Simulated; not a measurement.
# Changing one interface of Al/LiH/Al, part 3 of 6

The clean Al/LiH/Al junction against two with a changed interface. Both electrodes are Al fcc(111); the barrier is LiH rock salt(111) (H and H faces). In the first transport cell, after relaxation, the nearest pair of electrode and barrier is Al–H at 2.28 Å, at a slant, at the lower face and Al–H at 2.28 Å, at a slant, at the upper one. Added layers are forced onto the same net, whatever their own spacing. All share a net of side 2.835 Å, which strains the lower electrode by -0.8 % and the barrier by +0.0 %, against typed lattice constants near PBE's. The first steps treat the bulk electrodes alone.

PBE DFT, plane waves, PAW files (the session's first sound run).

So far. Step 3 (Relaxing the interfaces, 17 atoms): The largest force component on a free atom ends at 0.024 eV/Å. At one or more of this run's solves the program warned of density in the dipole ramp over its bound, where dipole, forces and levels can be off.

## Step 4: Transmission over a wide range of energy, inserted clean, atomic planes in the barrier 9

This step: PBE DFT, plane waves, PAW files; ballistic transmission by layer matching between semi-infinite leads.

System of this step: Al/LiH/Al. The cell holds 25 atoms: 16 Al, 5 H and 4 Li. Cell: a = 2.835 Å, b = 2.835 Å, c = 59.223 Å, α = 90.0°, β = 90.0°, γ = 120.0°. Regions: left electrode, 8 atoms (8 Al); barrier, 9 atoms (5 H and 4 Li); right electrode, 8 atoms (8 Al). Vacuum lies along c.

The relaxed core is set between ideal electrode layers (this cell holds 9 atomic planes between the electrodes; where that differs from the relaxed slab, whole periods were copied in or cut out without a new relaxation), which the solver continues as semi-infinite leads. A wide energy window on a coarse mesh (18×18) shows where the Fermi level lies against the barrier's bands; the projected density of states shows how far the metals' states reach in.

Contents of input.yaml:

```yaml
crystal:
  lattice:
    - [2.835, 0.0, 0.0]
    - [-1.4175, 2.4551820197, 0.0]
    - [0.0, 0.0, 59.2225938257]
  atoms:
    - { symbol: Al, position: [0.66666667, 0.33333333, 0.1181981326] }
    - { symbol: Al, position: [0.0, 0.0, 0.1576455194] }
    - { symbol: Al, position: [0.33333333, 0.66666667, 0.1970929062] }
    - { symbol: Al, position: [0.66666667, 0.33333333, 0.2365402931] }
    - { symbol: Al, position: [0.0, 0.0, 0.2759876799] }
    - { symbol: Al, position: [0.33333333, 0.66666667, 0.3154350667] }
    - { symbol: Al, position: [0.66666667, 0.33333333, 0.3548824535] }
    - { symbol: Al, position: [0.0, 0.0, 0.3951225546] }
    - { symbol: H, position: [0.33333333, 0.66666667, 0.4220184073] }
    - { symbol: Li, position: [0.66666667, 0.33333333, 0.4413567952] }
    - { symbol: H, position: [0.0, 0.0, 0.4609438971] }
    - { symbol: Li, position: [0.33333333, 0.66666667, 0.480488377] }
    - { symbol: H, position: [0.66666667, 0.33333333, 0.5000000515] }
    - { symbol: Li, position: [0.0, 0.0, 0.5195118014] }
    - { symbol: H, position: [0.33333333, 0.66666667, 0.5390562615] }
    - { symbol: Li, position: [0.66666667, 0.33333333, 0.5586433983] }
    - { symbol: H, position: [0.0, 0.0, 0.5779817677] }
    - { symbol: Al, position: [0.33333333, 0.66666667, 0.6048776987] }
    - { symbol: Al, position: [0.66666667, 0.33333333, 0.6451175465] }
    - { symbol: Al, position: [0.0, 0.0, 0.6845649333] }
    - { symbol: Al, position: [0.33333333, 0.66666667, 0.7240123201] }
    - { symbol: Al, position: [0.66666667, 0.33333333, 0.7634597069] }
    - { symbol: Al, position: [0.0, 0.0, 0.8029070938] }
    - { symbol: Al, position: [0.33333333, 0.66666667, 0.8423544806] }
    - { symbol: Al, position: [0.66666667, 0.33333333, 0.8818018674] }
kpoints:
  mp_grid: { grid: [12, 12, 1] }
scf:
  occupations: { method: fermi_dirac, width: 0.1 }
  max_iter: 150
hamiltonian:
  xc: pbe
output:
  transmission:
    kmesh: [18, 18]
    e_range: [-2.5, 2.5]
    de: 0.1
    leads: [[3, 4], [21, 22]]
  dos: { projected: true, e_range: [-6, 5], de: 0.05 }
  write_potential: true
  write_density: true
  volumetric_format: npy
```

Started as:

```sh
$ dft run input.yaml --threads 4 --pin off --max-ram 10240MiB --backend cpu --events-out ev --progress --plain --runs-dir out
```

Numbers of over 12 decimals in the logs are rounded to 6 here.

The log of the run:

```text
Warning: the atoms were moved onto the symmetric positions of the space group found under crystal.symmetry.tolerance 1.0e-5 (fractional; no operation is sought that the atoms, as they stand in a round, miss by more than twice it, and no atom is moved by as much as it), and the run uses the moved positions. Before a round's move an operation carried an atom to 1.02e-5 Å from where it should land, the largest such dist [...]
[...]
Crystal: 25 atoms, lattice volume = 412.215 Å³
Basis set: ecut = 420 eV, 8129 PW (Γ)
Bands: 58, of which v1, the nominal top of the filled ones, is band 33 counted from 1 (32 counted from 0)
Symmetry: 12 space group operations
[...]
k-points: 19 of 144
[...]
SCF iter   1: F=—  HF=-9499.363631 eV  |F-HF|=—  |Δ(HF+E_count)|=         —  Δρ=2.30e-3  dr2=8.16e-1  ethr=1.77e-3  ⟨swp⟩=13.0  Hψ=7629  notcnv=0  defer=40
[...]
SCF iter   7: F=-9499.356651 eV  HF=-9499.356651 eV  |F-HF|=1.16e-8  |Δ(HF+E_count)|=   1.03e-8  Δρ=1.07e-6  dr2=1.90e-8  ethr=1.54e-10  ⟨swp⟩=31.6  Hψ=6359  notcnv=0
SCF 1 converged in 7 iterations: F = -9499.356651 eV  dr2 = 1.90e-8
[...]
transmission: 156 of 1554 steps passed
transmission: 316 of 1554 steps passed
[...]
transmission: 1554 of 1554 steps passed
WARN: The output density's exchange-correlation potential varies sharply where the density is thin. Do not read a vacuum level from v_tot or v_xc, or from such a field of the output density. On a cell that repeats whose density bears no net charge and no dipole along the vacuum's axis use v_es (v_loc + v_h of the components); under efield.dipole_correction with no amplitude use v_es + v_field, which holds any externa [...]
SCF converged after 7 iterations
Free energy (F): -9499.356651 eV
[...]
Internal energy: -9499.118939 eV  (E = F + TS)
E sigma→0 (E₀):  -9499.237795 eV
Entropy (-TS):   -0.237712 eV (-9.508 meV/atom)
Fermi energy:    4.755021 eV
[...]
--- Band table (eV; the first three rows and the last of 19) ---
  k-point 0: bands = [... 29 lower, 4.7402, 4.7625, 6.3960, 6.4413, 7.8265, 7.8997, 8.7307, 8.7317, ... 21 higher]
  k-point 1: bands = [... 29 lower, 4.8872, 4.9111, 6.5357, 6.5851, 7.9542, 8.0472, 8.8379, 8.8837, ... 21 higher]
  k-point 2: bands = [... 29 lower, 5.3165, 5.3452, 6.9301, 6.9928, 8.2829, 8.4446, 9.0941, 9.3032, ... 21 higher]
  k-point 18: bands = [... 29 lower, 2.8503, 2.8503, 3.0666, 3.0666, 3.3723, 3.3724, 3.4140, 3.4140, ... 21 higher]
--- Transmission ---
  basis      : 61 plane waves across, 42 finite elements along
  points     : 37, standing for a mesh of 18 x 18
  energies   : 51 from -2.500000 to 2.500000 eV about the Fermi level, 0.100000 eV apart; the leads are filled to 0.000000 eV, and channels, transmission and decay are at 0.000000 eV
  crystal 0  : Al1, at the sites [3, 4], period 2.3362 Å, over 16.35 Å; its Hamiltonian steps by up to 11.6 meV
    offset         : up to 0.0000 Å between an atom of the period and one for which it stands
    channels       : 1.336420e0 a spin
    conductance    : none, the energies end too early or step too widely for 300 K: set another output.transmission.e_range or a lower de, or, where they end at an eighth of basis.ecutwfc, a higher one
    slowest decay  : 0.1087 /Å at (0.3333, 0.3333)
[...]
channels       : 1.336420e0 a spin
[...]
slowest decay  : 0.1085 /Å at (0.3333, 0.3333)
  junction   : crystal 0 to crystal 1, 14.48 to 43.35 Å
    transmission   : 3.488836e-3 a spin
[...]
```

The job ended after 51 s (4 threads of Arm Neoverse V1, shared host; peak memory 1.2 GiB; 3.3 min of CPU time).

The column dr2 measures how far the density is from self-consistency, as an energy; F and HF (Harris–Foulkes) agree once it is small.

Numbers from this step:

* free energy: -9499.3567 eV
* Fermi energy: 4.755 eV
* level to which the leads are filled: 0 eV from the Fermi level
* transmission at the Fermi level (a spin, zone mean): 0.003489
* channels of the lower lead: 1.336
* channels of the upper lead: 1.336
* potential step in the lower lead: 11.6 meV
* potential step in the upper lead: 11.6 meV

One spin. Table of transmission, zone mean by energy, zero at the Fermi level:

| energy (eV) | transmission, zone mean |
| --- | --- |
| -2.50 | 0.286 |
| -2.30 | 0.0602 |
| -2.20 | 0.0337 |
| -2.00 | 0.0142 |
| -1.80 | 0.00879 |
| -1.60 | 0.00651 |
| -1.50 | 0.00589 |
| -1.30 | 0.00453 |
| -1.10 | 0.00376 |
| -0.90 | 0.00283 |
| -0.80 | 0.00268 |
| -0.60 | 0.00234 |
| -0.40 | 0.00283 |
| -0.30 | 0.00289 |
| -0.10 | 0.00476 |
| 0.00 | 0.00349 |
| 0.10 | 0.00368 |
| 0.30 | 0.00566 |
| 0.40 | 0.0421 |
| 0.60 | 0.00559 |
| 0.80 | 0.00914 |
| 0.90 | 0.0109 |
| 1.10 | 0.0125 |
| 1.30 | 0.0159 |
| 1.50 | 0.0297 |
| 1.60 | 0.0681 |
| 1.80 | 0.135 |
| 2.00 | 0.156 |
| 2.20 | 0.181 |
| 2.30 | 0.182 |
| 2.50 | 0.228 |

One spin. Table of open channels, zone mean by energy, zero at the Fermi level:

| energy (eV) | lower lead | upper lead |
| --- | --- | --- |
| -2.50 | 1.20 | 1.20 |
| -2.30 | 1.12 | 1.12 |
| -2.00 | 1.12 | 1.10 |
| -1.80 | 1.05 | 1.05 |
| -1.50 | 1.10 | 1.10 |
| -1.30 | 1.17 | 1.17 |
| -1.10 | 1.21 | 1.21 |
| -0.80 | 1.21 | 1.21 |
| -0.60 | 1.28 | 1.28 |
| -0.40 | 1.26 | 1.26 |
| -0.10 | 1.24 | 1.28 |
| 0.00 | 1.34 | 1.34 |
| 0.10 | 1.37 | 1.37 |
| 0.40 | 1.45 | 1.45 |
| 0.60 | 1.48 | 1.48 |
| 0.80 | 1.47 | 1.47 |
| 1.10 | 1.58 | 1.58 |
| 1.30 | 1.54 | 1.54 |
| 1.50 | 1.56 | 1.56 |
| 1.80 | 1.65 | 1.65 |
| 2.00 | 1.67 | 1.67 |
| 2.30 | 1.69 | 1.69 |
| 2.50 | 1.74 | 1.74 |

Transmission over k1 and k2. At 0.0000 eV from the Fermi level.

Values in units of 1e-2, 12 rows by 16 columns, each cell a mean:
```
0.8 0.9 1.1 0.4 0.2 0.2 0.4 1.2 0.6 1.1 0.5 0.1 0.0 0.0 0.1 0.5
0.3 0.9 0.6 0.4 0.3 0.2 0.3 0.4 0.6 0.8 0.4 0.1 0.0 0.0 0.0 0.1
0.1 0.2 0.3 0.3 0.3 0.3 0.2 0.3 0.3 0.3 0.3 0.2 0.1 0.0 0.0 0.0
0.1 0.2 0.2 0.3 0.2 0.2 0.2 0.2 0.2 0.2 0.3 0.2 0.2 0.1 0.1 0.2
0.6 0.8 0.4 0.3 0.2 0.2 0.2 0.2 0.2 0.2 0.2 0.3 0.3 0.5 0.7 0.8
1.3 0.8 0.7 0.4 0.3 0.2 0.2 0.2 0.2 0.2 0.2 0.2 0.3 0.4 1.0 0.6
0.9 1.0 1.0 0.5 0.3 0.2 0.2 0.2 0.2 0.2 0.2 0.2 0.2 0.3 0.5 1.2
0.2 0.4 0.3 0.2 0.2 0.2 0.2 0.2 0.2 0.2 0.2 0.2 0.2 0.3 0.2 0.3
0.1 0.0 0.0 0.0 0.1 0.2 0.3 0.3 0.3 0.2 0.2 0.2 0.3 0.3 0.2 0.1
0.1 0.0 0.0 0.0 0.0 0.1 0.4 0.5 0.4 0.3 0.3 0.3 0.3 0.4 0.5 0.4
0.6 0.3 0.1 0.0 0.0 0.2 0.4 1.3 0.7 0.8 0.3 0.2 0.2 0.5 1.0 1.2
1.3 0.8 0.2 0.1 0.1 0.1 0.4 1.0 1.1 1.1 0.3 0.1 0.1 0.2 0.7 0.8
```
Columns: k1 (b1) from -0.5 to 0.444; rows upwards: k2 (b2) from -0.5 to 0.444.

Open channels of the lower lead over k1 and k2. At 0.0000 eV from the Fermi level.

Ten even steps from '_' (0.00) to '@' (3.00):
```
**--****------****--********--******
********--------**********@@----@@**
--****--------------****--**--__--**
------------------------------------
------------------------------**@@**
--------------------------------****
****--------------------------******
******------------------------******
**--**--------------------------**--
********------------------------****
********--------------------------**
--****------------------------------
--**@@**----------------------------
------------------------------------
--**--__--**--****--------------****
****@@----@@**********--------******
********--********--****------****--
******--------**********--------****
```
Columns: k1 (b1) from -0.5 to 0.444; rows upwards: k2 (b2) from -0.5 to 0.444.

Projected DOS an atom over height of the atomic layer and energy from the Fermi level. Layers: Al Al Al Al Al Al Al Al H Li H Li H Li H Li H Al Al Al Al Al Al Al Al; projections on atoms miss part of the total, and the computed bands can run out at the top of the range; a column is the mean of 2 neighbouring layers, the last of those left over.

Ten even steps from '0' (0.004 states/eV) to '9' (0.548 states/eV), each cell a mean:
```
4444011024444
5555122135556
6666122136667
8777122147678
7667100047668
9779100057789
8668000047678
8777000047778
7678100056768
7567100056668
8767100046678
7677100047678
6776100046767
5554000035556
6665111136667
7776134347677
5565143435656
6555144436556
5554245435556
5555344345555
5555233255555
5556222255555
```
Columns: height of the atomic layer (Å) from 8.17 to 52.2 (not evenly spaced); rows upwards: energy from the Fermi level (eV) from -6 to 5.

At the Fermi level the transmission is 0.0035, as a zone mean for one spin on this coarse mesh. At the Fermi level the layers of this cell's barrier hold from 0.0038 to 0.15 states an eV and atom. In the worse lead the potential repeats within 12 meV, which the program lets pass.

## Step 5: Conductance, inserted clean, atomic planes in the barrier 9

The conductance needs T(E) within ten thermal energies of the Fermi level, on steps under 1.5 kT, and a finer mesh (36×36), since the current can rest on few wavevectors.

Edit input.yaml of step 4 so:

```diff
@@ -40,9 +40,5 @@
   transmission:
-    kmesh: [18, 18]
-    e_range: [-2.5, 2.5]
-    de: 0.1
+    kmesh: [36, 36]
+    e_range: [-0.26, 0.27]
+    de: 0.0375
     leads: [[3, 4], [21, 22]]
-  dos: { projected: true, e_range: [-6, 5], de: 0.05 }
-  write_potential: true
-  write_density: true
-  volumetric_format: npy
```

The log of the run:

```text
[...]
Crystal: 25 atoms, lattice volume = 412.215 Å³
Basis set: ecut = 420 eV, 8129 PW (Γ)
Bands: 58, of which v1, the nominal top of the filled ones, is band 33 counted from 1 (32 counted from 0)
Symmetry: 12 space group operations
[...]
k-points: 19 of 144
[...]
SCF iter   1: F=—  HF=-9499.363631 eV  |F-HF|=—  |Δ(HF+E_count)|=         —  Δρ=2.30e-3  dr2=8.16e-1  ethr=1.77e-3  ⟨swp⟩=13.0  Hψ=7629  notcnv=0  defer=40
[...]
SCF iter   7: F=-9499.356651 eV  HF=-9499.356651 eV  |F-HF|=1.16e-8  |Δ(HF+E_count)|=   1.03e-8  Δρ=1.07e-6  dr2=1.90e-8  ethr=1.54e-10  ⟨swp⟩=31.6  Hψ=6359  notcnv=0
SCF 1 converged in 7 iterations: F = -9499.356651 eV  dr2 = 1.90e-8
[...]
transmission: 534 of 5334 steps passed
transmission: 1072 of 5334 steps passed
[...]
transmission: 5334 of 5334 steps passed
SCF converged after 7 iterations
Free energy (F): -9499.356651 eV
[...]
Internal energy: -9499.118939 eV  (E = F + TS)
E sigma→0 (E₀):  -9499.237795 eV
Entropy (-TS):   -0.237712 eV (-9.508 meV/atom)
Fermi energy:    4.755021 eV
[...]
--- Band table (eV; the first three rows and the last of 19) ---
  k-point 0: bands = [... 29 lower, 4.7402, 4.7625, 6.3960, 6.4413, 7.8265, 7.8997, 8.7307, 8.7317, ... 21 higher]
  k-point 1: bands = [... 29 lower, 4.8872, 4.9111, 6.5357, 6.5851, 7.9542, 8.0472, 8.8379, 8.8837, ... 21 higher]
  k-point 2: bands = [... 29 lower, 5.3165, 5.3452, 6.9301, 6.9928, 8.2829, 8.4446, 9.0941, 9.3032, ... 21 higher]
  k-point 18: bands = [... 29 lower, 2.8503, 2.8503, 3.0666, 3.0666, 3.3723, 3.3724, 3.4140, 3.4140, ... 21 higher]
--- Transmission ---
  basis      : 61 plane waves across, 42 finite elements along
  points     : 127, standing for a mesh of 36 x 36
  filling    : by the input's occupations and mesh, since the crystals that have channels conduct as metals do. If one of these is a semiconductor, that mesh has misplaced its level
[...]
filled         : 47.7 meV under the level at which it is neutral
    channels       : 1.315586e0 a spin
    conductance    : 1.4632e15 S/m² at 300 K; may be off by some 0.0 % by where its bands' edges are placed, 3.0 % from the k-mesh, 1.4 % from the distance to neutral
    slowest decay  : 0.0742 /Å at (0.3333, 0.3056)
[...]
filled         : 45.6 meV under the level at which it is neutral
    channels       : 1.315586e0 a spin
[...]
slowest decay  : 0.0737 /Å at (0.3333, 0.3056)
  junction   : crystal 0 to crystal 1, 14.48 to 43.35 Å
    transmission   : 3.825438e-3 a spin
    conductance    : 4.6239e12 S/m² at 300 K (4.0018e12 on every other point, 4.6189e12 on every other energy)
    error estimate : 0.1 % from the energy spacing and 0.0 % from band edges of the leads and from resonances (wavevectors taken as independent; lower de), 13.5 % from the k-mesh, 28.4 % from the steps of its leads' Hamiltonians or their offsets (lay more layers), 0.5 % from the distance to neutral
    resistance     : 2.1558e-1 Ω µm² beyond half of each lead's own
```

Wall time 73 s (4 threads); peak memory 1 GiB; 4.4 min of CPU time.

This step gave:

```yaml
transmission_at_the_fermi_level_a_spin_zone_mean: 0.003825
channels_of_the_lower_lead: 1.316
channels_of_the_upper_lead: 1.316
ballistic_conductance_of_the_lower_lead: 1.46e15 S/m²
ballistic_conductance_of_the_upper_lead: 1.46e15 S/m²
junction_conductance: 4.62e12 S/m²
error_estimates_by_source_in_the_log_s_order: 0.1, 0, 13.5, 28.4, 0.5 %
resistance_area_product_beyond_the_leads: 0.2156 Ω um²
```

One spin. The transmission, zone mean by energy, zero at the Fermi level:

| energy (eV) | transmission, zone mean |
| --- | --- |
| -0.260 | 0.00422 |
| -0.223 | 0.00376 |
| -0.185 | 0.00345 |
| -0.147 | 0.00350 |
| -0.110 | 0.00527 |
| -0.072 | 0.00376 |
| -0.035 | 0.00388 |
| 0.003 | 0.00383 |
| 0.040 | 0.00434 |
| 0.077 | 0.00420 |
| 0.115 | 0.00416 |
| 0.152 | 0.00431 |
| 0.190 | 0.00435 |
| 0.228 | 0.0126 |
| 0.265 | 0.00459 |

One spin. Open channels, zone mean against energy, zero at the Fermi level:

| energy (eV) | lower lead | upper lead |
| --- | --- | --- |
| -0.260 | 1.26 | 1.26 |
| -0.223 | 1.27 | 1.27 |
| -0.185 | 1.28 | 1.28 |
| -0.147 | 1.27 | 1.28 |
| -0.110 | 1.26 | 1.26 |
| -0.072 | 1.29 | 1.29 |
| -0.035 | 1.30 | 1.30 |
| 0.003 | 1.32 | 1.32 |
| 0.040 | 1.33 | 1.33 |
| 0.077 | 1.34 | 1.34 |
| 0.115 | 1.36 | 1.36 |
| 0.152 | 1.35 | 1.35 |
| 0.190 | 1.39 | 1.39 |
| 0.228 | 1.39 | 1.39 |
| 0.265 | 1.39 | 1.39 |

Transmission over k1 and k2. At 0.0025 eV from the Fermi level.

Values in units of 1e-2, 12 rows by 16 columns, each cell a mean:
```
1.0 1.3 1.1 0.3 0.1 0.2 0.8 1.1 1.3 0.8 0.4 0.1 0.0 0.0 0.3 0.8
0.8 0.9 0.9 0.4 0.2 0.2 0.3 0.6 0.9 0.9 0.5 0.1 0.0 0.0 0.0 0.1
0.1 0.2 0.3 0.3 0.3 0.3 0.3 0.3 0.3 0.3 0.2 0.1 0.1 0.0 0.0 0.0
0.1 0.1 0.2 0.3 0.2 0.2 0.2 0.2 0.2 0.3 0.3 0.2 0.1 0.1 0.1 0.1
0.8 0.4 0.3 0.3 0.2 0.2 0.2 0.2 0.2 0.2 0.2 0.3 0.3 0.6 0.7 0.7
1.1 1.2 0.7 0.3 0.2 0.2 0.2 0.2 0.2 0.2 0.2 0.2 0.3 0.7 1.2 1.1
1.1 1.1 0.9 0.4 0.3 0.2 0.2 0.2 0.2 0.2 0.2 0.2 0.3 0.4 0.7 1.1
0.3 0.4 0.6 0.3 0.2 0.3 0.2 0.2 0.2 0.2 0.2 0.2 0.2 0.3 0.2 0.7
0.1 0.0 0.0 0.1 0.1 0.2 0.3 0.3 0.2 0.2 0.2 0.2 0.3 0.3 0.2 0.1
0.1 0.0 0.0 0.0 0.0 0.2 0.4 0.6 0.3 0.3 0.3 0.3 0.3 0.4 0.5 0.3
0.4 0.1 0.0 0.0 0.0 0.2 0.9 1.1 1.0 0.5 0.2 0.2 0.3 0.7 1.0 1.4
1.2 0.7 0.1 0.1 0.1 0.2 0.6 1.1 1.3 0.9 0.5 0.1 0.1 0.5 1.0 1.0
```
Columns: k1 (b1) from -0.5 to 0.472; rows upwards: k2 (b2) from -0.5 to 0.472.

G = 4.6e12 S/m² (1/G = 0.216 Ω µm²). The largest error estimate is 28 %, from the leads' potential steps. In the worse lead the potential repeats within 12 meV, which the program lets pass, though it still puts 28 % of error on the junction's conductance through them. By hand, Landauer's formula with T at one energy: G = (e²/h) ΣT / A = 3.874e-5 S × 0.00765 / 6.960 Å² = 4.3e12 S/m², with T summed over both spins. The printed value averages T over the Fermi window and is 1.1 times this.

(Part 3 of 6 ends here.)

[Logs are printed without paths, hosts, clocks, repeated set-up lines and the standing remarks that a program may print on its own settings, such as how far it seeks lower states.]

[Hosts, paths, dates, database ids (printed as entryN), source tags and the programs' standing remarks are cut or masked in the printed files.]
